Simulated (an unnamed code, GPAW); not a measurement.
# Geometry or basis: what sets the conductance of a Fe chain with CO on top of one atom, part 2 of 4

Aim: the conductance of a Fe chain with CO on top of one atom after relaxation, and whether geometry, basis or functional moves it most.

GPAW 26.7.0 and the unnamed code; unnamed-code plane waves; relaxation of the junction with the lead ends held; PAW set soft_1 (the session's first sound run).

So far. Step 2 (Relaxation): The relaxation lowered the energy of the cell by 0.742 eV.

### Step 3. Plane-wave reference (PBE)

A plane-wave run comes first: its basis does not favour the atoms, so it serves as the reference for the orbital bases.

This step: unnamed-code plane waves; Landauer transmission by layers, zero bias; PAW set soft_1 (unnamed code).

Contents of input.yaml:

```yaml
crystal:
  lattice:
    - [9.0, 0.0, 0.0]
    - [0.0, 9.0, 0.0]
    - [0.0, 0.0, 29.38]
  atoms:
    - { symbol: Fe, position: [0.5, 0.5, 0.0384615385], spin: 3.0 }
    - { symbol: Fe, position: [0.5, 0.5, 0.1153846154], spin: 3.0 }
    - { symbol: Fe, position: [0.5, 0.5, 0.1923076923], spin: 3.0 }
    - { symbol: Fe, position: [0.5, 0.5, 0.2692307692], spin: 3.0 }
    - { symbol: Fe, position: [0.4822651407, 0.4999855181, 0.3594207874], spin: 3.0 }
    - { symbol: Fe, position: [0.5844475993, 0.5012672914, 0.4269356399], spin: 3.0 }
    - { symbol: Fe, position: [0.4907584698, 0.5003266827, 0.5024970526], spin: 3.0 }
    - { symbol: C, position: [0.682486132, 0.5026502031, 0.5005103192] }
    - { symbol: O, position: [0.8153966741, 0.5041815465, 0.4994552583] }
    - { symbol: Fe, position: [0.5929534778, 0.5009194429, 0.5758065751], spin: 3.0 }
    - { symbol: Fe, position: [0.4779666956, 0.4998367046, 0.6412510495], spin: 3.0 }
    - { symbol: Fe, position: [0.5, 0.5, 0.7307692308], spin: 3.0 }
    - { symbol: Fe, position: [0.5, 0.5, 0.8076923077], spin: 3.0 }
    - { symbol: Fe, position: [0.5, 0.5, 0.8846153846], spin: 3.0 }
    - { symbol: Fe, position: [0.5, 0.5, 0.9615384615], spin: 3.0 }
magnetization:
  spin_polarized: true
kpoints:
  mp_grid: { grid: [1, 1, 3] }
hamiltonian:
  xc: pbe
  pseudopotentials: { kind: paw, paw: { folder: soft_1 } }
scf:
  occupations: { method: fermi_dirac, width: 0.1 }
output:
  transmission:
    leads: [[0, 1]]
    e_range: [-2, 2]
    de: 0.025
    kmesh: [1, 1]
    reduced_basis: true
  write_potential: true
  write_density: true
  volumetric_format: npy
```

On the command line:

```bash
> dft run input.yaml --threads 4 --pin off --max-ram 8192MiB --backend cpu --events-out ev --progress --plain --runs-dir out
```

Numbers of over 12 decimals in the logs are rounded to 6 here.

What it wrote:

```text
[...]
Crystal: 15 atoms, lattice volume = 2379.780 Å³
Basis set: ecut = 420 eV, 46463 PW (Γ)
Bands: 155, of which v1, the nominal top of the filled ones, is band 109 counted from 1 (108 counted from 0)
Symmetry: 1 space group operations
[...]
k-points: 2 of 3 (time reversal used)
[...]
Starting moments: Σ|m| = 39 μB on 13 of 15 sites
[...]
SCF iter   1: F=—  HF=-59015.195606 eV  |F-HF|=—  |Δ(HF+E_count)|=         —  Δρ=2.46e-2 (↑2.46e-2 ↓1.89e-2)  dr2=3.11e1  dr2_m=5.81e0  M=43.258 μB ∫|m|=43.840 μB  β_m=0.30  ethr=3.10e-3  ⟨swp⟩=8.8  Hψ=2837  notcnv=0  defer=18
[...]
SCF iter  29: F=-59023.325627 eV  HF=-59023.325627 eV  |F-HF|=5.97e-8  |Δ(HF+E_count)|=   3.12e-9  Δρ=9.61e-7 (↑3.25e-7 ↓9.61e-7)  dr2=6.11e-8  dr2_m=3.19e-9  M=41.260 μB ∫|m|=42.414 μB  ethr=1.83e-11  ⟨swp⟩=14.8  Hψ=1914  notcnv=0
SCF 1 converged in 29 iterations: F = -59023.325627 eV  dr2 = 6.11e-8
[...]
transmission: 74 of 444 steps passed
transmission: 111 of 444 steps passed
[...]
transmission: 444 of 444 steps passed
[...]
SCF iter   4: F=—  HF=-59023.325624 eV  |F-HF|=—  |Δ(HF+E_count)|=   5.23e-6  Δρ=2.06e-5 (↑2.06e-5 ↓1.16e-5)  dr2=3.76e-5  dr2_m=2.44e-6  M=41.259 μB ∫|m|=42.414 μB  β_m=0.64  ethr=2.83e-11  ⟨swp⟩=1.2  Hψ=1962  notcnv=0
[...]
WARN: The output density's exchange-correlation potential varies sharply where the density is thin. Do not read a vacuum level from v_tot or v_xc, or from such a field of the output density. On a cell that repeats whose density bears no net charge and no dipole along the vacuum's axis use v_es (v_loc + v_h of the components); under efield.dipole_correction with no amplitude use v_es + v_field, which holds any externa [...]
SCF converged after 29 iterations
Magnetization: 41.2596 μB (129.6298 up, 88.3702 down)
Absolute magnetization: 42.4168 μB (∫|ρ↑−ρ↓|, with the PAW one-centre terms)
[...]
Per-site moments (μB) at R_I (Å): [(2.962386, 0.932250), (2.949650, 0.932250), (2.963378, 0.932250), (3.022526, 0.932250), (2.913358, 0.901904), (2.812986, 0.901904), (1.709720, 0.712248), (-0.048162, 0.493629), (-0.049440, 0.493629), (2.793349, 0.900732), (2.899444, 0.900732), (3.017610, 0.932250), (2.964193, 0.932250), (2.949352, 0.932250), (2.961964, 0.932250)]
Free energy (F): -59023.325627 eV
[...]
Internal energy: -59022.415758 eV  (E = F + TS)
E sigma→0 (E₀):  -59022.870693 eV
Entropy (-TS):   -0.909869 eV (-60.658 meV/atom)
Fermi energy:    -2.379104 eV
[...]
--- Band table (eV) ---
  k-point 0 ↑: bands = [... 105 lower, -4.6604, -4.5668, -4.5503, -4.5166, -4.3723, -4.2812, -4.2396, -4.1723, ... 42 higher]
  k-point 1 ↑: bands = [... 105 lower, -4.6656, -4.5679, -4.5616, -4.4035, -4.3260, -4.3026, -4.2665, -4.2200, ... 42 higher]
  k-point 0 ↓: bands = [... 105 lower, -1.8330, -1.7809, -1.7672, -1.7147, -1.7029, -1.6854, -1.6826, -1.6011, ... 42 higher]
  k-point 1 ↓: bands = [... 105 lower, -1.8161, -1.7718, -1.7556, -1.7519, -1.7010, -1.6885, -1.6656, -1.5992, ... 42 higher]
--- Transmission ---
  basis      : 717 plane waves across, 37 finite elements along
  points     : 1, standing for a mesh of 1 x 1
  filling    : by the input's occupations and mesh, since the crystals that have channels conduct as metals do. If one of these is a semiconductor, that mesh has misplaced its level
  energies   : 161 from -2.000000 to 2.000000 eV about the Fermi level, 0.025000 eV apart; the leads are filled to 0.000000 eV, and channels, transmission and decay are at 0.000000 eV
  crystal 0  : Fe1, at the sites [0, 1], period 2.2600 Å, over 18.08 Å; its Hamiltonian steps by up to 20.7 meV
    offset         : up to 0.0000 Å between an atom of the period and one for which it stands
    filled         : 7.1 meV under the level at which it is neutral
    channels       : 1.000000e0 up, 5.000000e0 down
    conductance    : 2.8671e14 S/m² at 300 K; may be off by some 0.0 % by where its bands' edges are placed, 0.1 % from the distance to neutral
  junction   : crystal 0 to crystal 0, 0.70 to 27.82 Å
    transmission   : 9.704316e-1 up, 5.051533e-1 down
    error estimate : 2.626890e-5 up, 1.134453e-4 down from the reduction of the transverse basis, at the most 3.466491e-2 at 0.375000 eV
    conductance    : 7.4030e13 S/m² at 300 K (7.4031e13 on every other energy)
    error estimate : 0.0 % from the energy spacing and 0.0 % from band edges of the leads and from resonances (wavevectors taken as independent; lower de), 0.0 % from the reduction of the transverse basis, 10.3 % from the steps of its leads' Hamiltonians or their offsets (lay more layers), 1.5 % from the distance to neutral
    resistance     : 6.3207e-4 Ω µm² beyond half of each lead's own
```

Elapsed: 7.7 min, on 4 threads of Arm Neoverse V2, shared host; peak memory 5.7 GiB.

Numbers from this step:

```
free energy                                      : -59023.3256 eV
lead level                                       : 0 eV from the Fermi level
transmission at the Fermi level, spin up         : 0.9704
transmission at the Fermi level, spin down       : 0.5052
lead channels, spin up                           : 1
lead channels, spin down                         : 5
step of the potential along the lead             : 20.7 meV
offset of the lead                               : 0 Å
filling of the lead less its bulk value, in size : 7.1 meV
conductance                                      : 0.7739 G₀
```

Each spin. Transmission, zone mean against energy, zero at the Fermi level:

| energy (eV) | T, spin up | T, spin down |
| --- | --- | --- |
| -2.000 | 1.35 | 0.0695 |
| -1.900 | 1.98 | 0.0855 |
| -1.850 | 2.01 | 0.0991 |
| -1.800 | 1.71 | 0.116 |
| -1.700 | 1.01 | 0.153 |
| -1.600 | 0.949 | 0.169 |
| -1.500 | 2.40 | 0.143 |
| -1.475 | 2.45 | 0.131 |
| -1.400 | 1.48 | 0.0935 |
| -1.300 | 0.997 | 0.0507 |
| -1.200 | 1.05 | 0.0374 |
| -1.125 | 1.87 | 0.0334 |
| -1.100 | 1.48 | 0.0331 |
| -1.000 | 0.955 | 0.0419 |
| -0.900 | 0.965 | 0.248 |
| -0.800 | 0.963 | 0.416 |
| -0.700 | 0.962 | 0.586 |
| -0.600 | 0.964 | 1.07 |
| -0.500 | 0.967 | 0.884 |
| -0.400 | 0.970 | 0.748 |
| -0.300 | 0.972 | 1.05 |
| -0.200 | 0.974 | 0.802 |
| -0.100 | 0.973 | 0.485 |
| 0.000 | 0.970 | 0.505 |
| 0.100 | 0.964 | 1.41 |
| 0.200 | 0.954 | 1.37 |
| 0.300 | 0.934 | 1.55 |
| 0.400 | 0.896 | 2.62 |
| 0.425 | 0.881 | 2.69 |
| 0.500 | 0.816 | 1.59 |
| 0.600 | 0.621 | 1.67 |
| 0.700 | 0.166 | 1.49 |
| 0.800 | 0.181 | 1.45 |
| 0.900 | 0.743 | 2.15 |
| 0.950 | 0.873 | 2.22 |
| 1.000 | 0.941 | 1.98 |
| 1.100 | 0.970 | 1.58 |
| 1.200 | 0.911 | 1.66 |
| 1.300 | 1.13 | 1.35 |
| 1.400 | 1.38 | 0.896 |
| 1.500 | 1.49 | 1.07 |
| 1.600 | 1.59 | 1.81 |
| 1.700 | 1.69 | 1.56 |
| 1.800 | 1.76 | 0.158 |
| 1.900 | 1.84 | 1.21 |
| 2.000 | 1.92 | 1.08 |

Each spin. The open channels, zone mean by energy, zero at the Fermi level:

| energy (eV) | channels, spin up | channels, spin down |
| --- | --- | --- |
| -2.000 | 4 | 1 |
| -1.800 | 4 | 1 |
| -1.600 | 4 | 1 |
| -1.400 | 4 | 1 |
| -1.200 | 4 | 3 |
| -1.000 | 3 | 3 |
| -0.800 | 1 | 3 |
| -0.600 | 1 | 4 |
| -0.400 | 1 | 4 |
| -0.200 | 1 | 4 |
| 0.000 | 1 | 5 |
| 0.200 | 1 | 6 |
| 0.400 | 1 | 6 |
| 0.600 | 1 | 6 |
| 0.800 | 1 | 5 |
| 1.000 | 1 | 4 |
| 1.200 | 1 | 4 |
| 1.400 | 3 | 4 |
| 1.600 | 3 | 4 |
| 1.800 | 3 | 2 |
| 2.000 | 3 | 3 |

At 0.0000 eV from the Fermi level; k in fractions of b1, b2; points that symmetry leaves. k resolved, by row:

| spin | k1 | k2 | weight | t_junction_0 | channels_crystal_0 |
| --- | --- | --- | --- | --- | --- |
| up | 0 | 0 | 1 | 0.9704 | 1 |
| dn | 0 | 0 | 1 | 0.5052 | 5 |

Crystal 0, spin up, k parallel (0, 0); distinct values, listed up to 1.5 1/Å. The Im kz of the slowest decaying states by energy, zero at the Fermi level:

| energy (eV) | decay 1 (Å⁻¹) | decay 2 (Å⁻¹) | decay 3 (Å⁻¹) | decay 4 (Å⁻¹) |
| --- | --- | --- | --- | --- |
| -2.000 | 0.747 | 0.853 | 1.16 | 1.16 |
| -1.800 | 0.850 | 0.937 | 1.14 | 1.14 |
| -1.600 | 0.933 | 1.01 | 1.12 | 1.12 |
| -1.400 | 1.00 | 1.07 | 1.10 | 1.10 |
| -1.200 | 1.06 | 1.08 | 1.08 | 1.12 |
| -1.000 | 0.181 | 1.06 | 1.06 | 1.10 |
| -0.800 | 0.169 | 0.169 | 0.310 | 1.04 |
| -0.600 | 0.227 | 0.227 | 0.395 | 1.03 |
| -0.400 | 0.261 | 0.261 | 0.462 | 1.01 |
| -0.200 | 0.281 | 0.281 | 0.517 | 0.993 |
| 0.000 | 0.290 | 0.290 | 0.564 | 0.969 |
| 0.200 | 0.290 | 0.290 | 0.605 | 0.941 |
| 0.400 | 0.279 | 0.280 | 0.642 | 0.911 |
| 0.600 | 0.259 | 0.260 | 0.675 | 0.881 |
| 0.800 | 0.228 | 0.228 | 0.705 | 0.850 |
| 1.000 | 0.178 | 0.179 | 0.732 | 0.817 |
| 1.200 | 0.0887 | 0.0896 | 0.757 | 0.783 |
| 1.400 | 0.748 | 0.780 | 0.886 | 0.886 |
| 1.600 | 0.710 | 0.801 | 0.868 | 0.874 |
| 1.800 | 0.671 | 0.821 | 0.836 | 0.861 |
| 2.000 | 0.630 | 0.803 | 0.840 | 0.848 |

Crystal 0, spin up, k parallel (0, 0). Table of Re kz of states that move upwards by energy, zero at the Fermi level:

| energy (eV) | channel 1 (Å⁻¹) | channel 2 (Å⁻¹) | channel 3 (Å⁻¹) | channel 4 (Å⁻¹) |
| --- | --- | --- | --- | --- |
| -2.0000 | -0.504 | -0.503 | 0.498 | 0.836 |
| -1.7500 | -0.414 | -0.413 | 0.587 | 0.918 |
| -1.5000 | -0.320 | -0.320 | 0.657 | 1.02 |
| -1.2500 | -0.214 | -0.214 | 0.714 | 1.17 |
| -1.0000 | -0.0210 | -0.0166 | 0.762 | - |
| -0.7500 | 0.805 | - | - | - |
| -0.5000 | 0.843 | - | - | - |
| -0.2500 | 0.879 | - | - | - |
| 0.0000 | 0.913 | - | - | - |
| 0.2500 | 0.945 | - | - | - |
| 0.5000 | 0.977 | - | - | - |
| 0.7500 | 1.01 | - | - | - |
| 1.0000 | 1.04 | - | - | - |
| 1.2500 | 1.07 | - | - | - |
| 1.5000 | 0.186 | 0.186 | 1.09 | - |
| 1.7500 | 0.275 | 0.275 | 1.12 | - |
| 2.0000 | 0.347 | 0.347 | 1.15 | - |

Crystal 0, spin dn, k parallel (0, 0); distinct values, listed up to 1.5 1/Å. Im kz of the slowest decaying states against energy, zero at the Fermi level:

| energy (eV) | decay 1 (Å⁻¹) | decay 2 (Å⁻¹) | decay 3 (Å⁻¹) | decay 4 (Å⁻¹) |
| --- | --- | --- | --- | --- |
| -2.000 | 0.545 | 0.546 | 0.668 | 1.08 |
| -1.800 | 0.470 | 0.470 | 0.618 | 1.03 |
| -1.600 | 0.377 | 0.377 | 0.562 | 0.985 |
| -1.400 | 0.247 | 0.247 | 0.499 | 0.933 |
| -1.200 | 0.426 | 0.874 | 0.949 | 1.05 |
| -1.000 | 0.334 | 0.806 | 0.892 | 1.02 |
| -0.800 | 0.199 | 0.725 | 0.826 | 0.999 |
| -0.600 | 0.625 | 0.750 | 0.973 | 0.973 |
| -0.400 | 0.491 | 0.657 | 0.947 | 0.947 |
| -0.200 | 0.270 | 0.537 | 0.920 | 0.920 |
| 0.000 | 0.359 | 0.893 | 0.893 | 0.980 |
| 0.200 | 0.865 | 0.865 | 0.952 | 1.10 |
| 0.400 | 0.837 | 0.837 | 0.923 | 1.07 |
| 0.600 | 0.809 | 0.809 | 0.893 | 1.04 |
| 0.800 | 0.290 | 0.781 | 0.781 | 0.861 |
| 1.000 | 0.0976 | 0.496 | 0.753 | 0.753 |
| 1.200 | 0.422 | 0.624 | 0.726 | 0.727 |
| 1.400 | 0.571 | 0.702 | 0.702 | 0.720 |
| 1.600 | 0.677 | 0.679 | 0.679 | 0.723 |
| 1.800 | 0.0231 | 0.0233 | 0.661 | 0.661 |
| 2.000 | 0.220 | 0.643 | 0.646 | 0.646 |

Crystal 0, spin dn, k parallel (0, 0). Re kz of states that move upwards against energy, zero at the Fermi level:

| energy (eV) | channel 1 (Å⁻¹) | channel 2 (Å⁻¹) | channel 3 (Å⁻¹) | channel 4 (Å⁻¹) | channel 5 (Å⁻¹) | channel 6 (Å⁻¹) |
| --- | --- | --- | --- | --- | --- | --- |
| -2.000 | 0.512 | - | - | - | - | - |
| -1.800 | 0.549 | - | - | - | - | - |
| -1.600 | 0.584 | - | - | - | - | - |
| -1.400 | 0.618 | - | - | - | - | - |
| -1.200 | -1.24 | -1.24 | 0.650 | - | - | - |
| -1.000 | -1.06 | -1.06 | 0.681 | - | - | - |
| -0.800 | -0.944 | -0.944 | 0.711 | - | - | - |
| -0.600 | -0.850 | -0.850 | 0.186 | 0.740 | - | - |
| -0.400 | -0.766 | -0.766 | 0.333 | 0.769 | - | - |
| -0.200 | -0.690 | -0.690 | 0.437 | 0.796 | - | - |
| 0.000 | -0.617 | -0.617 | 0.350 | 0.524 | 0.824 | - |
| 0.200 | -0.548 | -0.548 | 0.231 | 0.597 | 0.602 | 0.851 |
| 0.400 | -0.480 | -0.480 | 0.518 | 0.674 | 0.813 | 0.877 |
| 0.600 | -0.413 | -0.413 | 0.732 | 0.744 | 0.904 | 1.07 |
| 0.800 | -0.346 | -0.346 | 0.813 | 0.931 | 0.956 | - |
| 1.000 | -0.278 | -0.278 | 0.881 | 0.960 | - | - |
| 1.200 | -0.209 | -0.209 | 0.944 | 0.997 | - | - |
| 1.400 | -0.138 | -0.138 | 0.988 | 1.06 | - | - |
| 1.600 | -0.0645 | -0.0643 | 1.02 | 1.16 | - | - |
| 1.800 | 1.05 | 1.35 | - | - | - | - |
| 2.000 | 0.0717 | 0.0718 | 1.07 | - | - | - |

The electrostatic potential energy of an electron (with the applied field's), less the Fermi level, planar mean oscillates, so the rows of the table below give means over windows of 2.35 Å about each position, cut where the curve ends. Its maxima inside the range that stand out by 2 % of the span (Å: eV): 2.2: 3.71, 4.6: 3.72, 6.8: 3.72, 9.3: 3.74, 11.6: 3.46, 13.5: 3.57, 15.9: 3.53, 17.9: 3.35, 20.1: 3.72, 22.6: 3.71, 24.8: 3.72, 27.2: 3.71. Its minima: 1.2: 2.20, 3.4: 2.17, 5.6: 2.21, 7.9: 2.09, 10.6: 2.08, 12.5: 2.19, 14.7: 0.386, 16.9: 2.15, 18.8: 2.06, 21.4: 2.08, 23.8: 2.21, 26.0: 2.17, 28.2: 2.20.

The electrostatic potential energy of an electron (with the applied field's), less the Fermi level, planar mean by z; means over each step:

z (Å), electrostatic potential energy of an electron (with the applied field's), less the Fermi level, planar mean (eV) and a bar from the least value:
```
     1.18       3.01 ############################
     3.53       2.99 ###########################
     5.88       3.00 ############################
     8.23       2.94 ##########################
    10.58       2.87 #######################
    12.93       2.88 ########################
    15.28       2.16 
    17.63       2.63 ################
    19.98       3.07 ##############################
    22.33       2.91 #########################
    24.68       2.94 ##########################
    27.03       2.94 ##########################
```

The valence density, planar mean (density) oscillates, so the rows of the table below give means over windows of 2.2 Å about each position, cut where the curve ends. Its maxima inside the range that stand out by 2 % of the span (Å: e/Å³): 1.2: 0.228, 3.4: 0.230, 5.6: 0.226, 7.9: 0.229, 10.6: 0.231, 12.5: 0.229, 14.7: 0.348, 16.9: 0.233, 18.8: 0.230, 21.4: 0.229, 23.8: 0.226, 26.0: 0.230, 28.2: 0.228. Its minima: 2.2: 0.0177, 4.6: 0.0176, 6.8: 0.0182, 9.3: 0.0113, 11.6: 0.0239, 13.5: 0.0229, 16.0: 0.0227, 17.9: 0.0252, 20.1: 0.0116, 22.6: 0.0181, 24.8: 0.0177, 27.2: 0.0177.

Valence density, planar mean against z; means over each step:

| z (Å) | density (e/Å³) | rho spin (e/Å³) |
| --- | --- | --- |
| 1.10 | 0.0893 | 0.0186 |
| 3.30 | 0.0893 | 0.0186 |
| 5.50 | 0.0893 | 0.0185 |
| 7.70 | 0.0887 | 0.0189 |
| 9.90 | 0.0817 | 0.0178 |
| 12.10 | 0.0958 | 0.0179 |
| 14.30 | 0.142 | 0.0105 |
| 16.50 | 0.0944 | 0.0171 |
| 18.70 | 0.0913 | 0.0185 |
| 20.90 | 0.0838 | 0.0188 |
| 23.10 | 0.0881 | 0.0177 |
| 25.30 | 0.0872 | 0.0182 |
| 27.50 | 0.0867 | 0.0181 |

The largest of the program's own error estimates on the conductance is 10 %. T at the Fermi level is 0.738 of 3 open channels a spin.

(Part 2 of 4 ends here.)

[Logs are printed without paths, hosts, clocks, repeated set-up lines and the standing remarks that a program may print on its own settings, such as how far it seeks lower states.]

[Hosts, paths, dates, database ids (printed as entryN), source tags and the programs' standing remarks are cut or masked in the printed files.]
